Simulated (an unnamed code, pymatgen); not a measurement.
# Indexing a powder pattern

Radiation: Co Kα (mean) X-rays, λ = 1.79026 Å. One phase. Its formula is TiMnAg2S4. Its calculated density is 4.30 g/cm³.

The pattern is calculated, not measured: kinematic powder X-ray diffraction, neutral independent atoms without anomalous dispersion, Lorentz-polarisation factor of an unpolarised beam without monochromator (pymatgen; isotropic B of 1.03 Å² (Ag), 1.5 Å² (Mn), 1.91 Å² (Ti) and 1.57 Å² (S)). Listed are lines of intensity 1 or more between 10° and 60°.

| 2θ (°) | d (Å) | I |
| --- | --- | --- |
| 18.250 | 5.6443 | 7.2 |
| 26.479 | 3.9085 | 9.7 |
| 32.350 | 3.2133 | 100.0 |
| 36.985 | 2.8221 | 5.6 |
| 37.796 | 2.7637 | 9.9 |
| 42.278 | 2.4821 | 7.8 |
| 46.061 | 2.2880 | 5.0 |
| 53.915 | 1.9746 | 33.2 |
| 54.522 | 1.9542 | 16.4 |
| 56.819 | 1.8814 | 1.2 |
| 57.989 | 1.8467 | 1.6 |

Find the lattice, the cell and the symmetry.

A cell with tetragonal axes accounts for every line: 1/d² = (h² + k²)/a² + l²/c². Least squares over the listed lines gives 1/a² = 0.032731 and 1/c² = 0.007847 Å⁻².

```
2θ (°)  1/d² obs  hkl  1/d² calc
18.250   0.03139  002    0.03139
26.479   0.06546  110    0.06546
32.350   0.09685  112    0.09685
36.985   0.12556  004    0.12556
37.796   0.13092  200    0.13092
42.278   0.16231  202    0.16231
46.061   0.19102  114    0.19102
53.915   0.25648  204    0.25648
54.522   0.26184  220    0.26185
56.819   0.28250  006    0.28250
57.989   0.29324  222    0.29324
```

Cell: a = 5.5274 Å, c = 11.2886 Å; volume 344.9 Å³.

A caution: the listed lines alone also index on a primitive cell 2 times smaller. The lines that need the cell above are too weak to be listed or lie outside the range, so it follows only from the chemistry or from better data.

In the true cell: All indices obey h+k+l=2n, so the lattice is body-centred (I). The space group sets no further condition on zones or rows. Absences alone leave I4, I-4, I4/m, I422, I4mm, I-4m2, I-42m and I4/mmm; intensities must choose among them. The listed lines don't settle it: they also obey conditions that the true group lacks (for one, 0kl: l=2n), since the lines that break them are weak, overlapped or out of range. Groups such as I4cm, I-4c2 and I4/mcm, each with conditions of its own, can't be excluded from this list.

Z = ρV/(1.6605 M) = 4.30 × 344.9/(1.6605 × 446.80) = 2.00, so Z = 2.

The pattern was computed from this structure, TiMnAg2S4, I-42m (no. 121):

| site | atom | x | y | z |
| --- | --- | --- | --- | --- |
| 4d | Ag | 0 | 1/2 | 1/4 |
| 2a | Mn | 0 | 0 | 0 |
| 2b | Ti | 1/2 | 1/2 | 0 |
| 8i | S | 0.7555 | 0.7555 | 0.3879 |

The structure is made up (other elements in a known structure type) and was relaxed with DFT (PBEsol) in that symmetry; it need not be stable. For this simulation it was changed by hand, without relaxation: all axes are scaled by 1.005.

Wall times of the underlying runs (TiMnAg2S4), all on 4 threads of AMD EPYC 9R14 (Zen 4), shared host:

| program | run | level | atoms | k-mesh | cutoff | wall time |
| --- | --- | --- | --- | --- | --- | --- |
| pymatgen | X-ray powder pattern | – | – | – | – | 1.8 s |
| unnamed code | cell relaxation | PBEsol, spin-polarised | 8 | 7×7×7 | 420 eV | 1.8 min |

[Logs are printed without paths, hosts, clocks, repeated set-up lines and the standing remarks that a program may print on its own settings, such as how far it seeks lower states.]

[A formula made up here can match a known compound.]
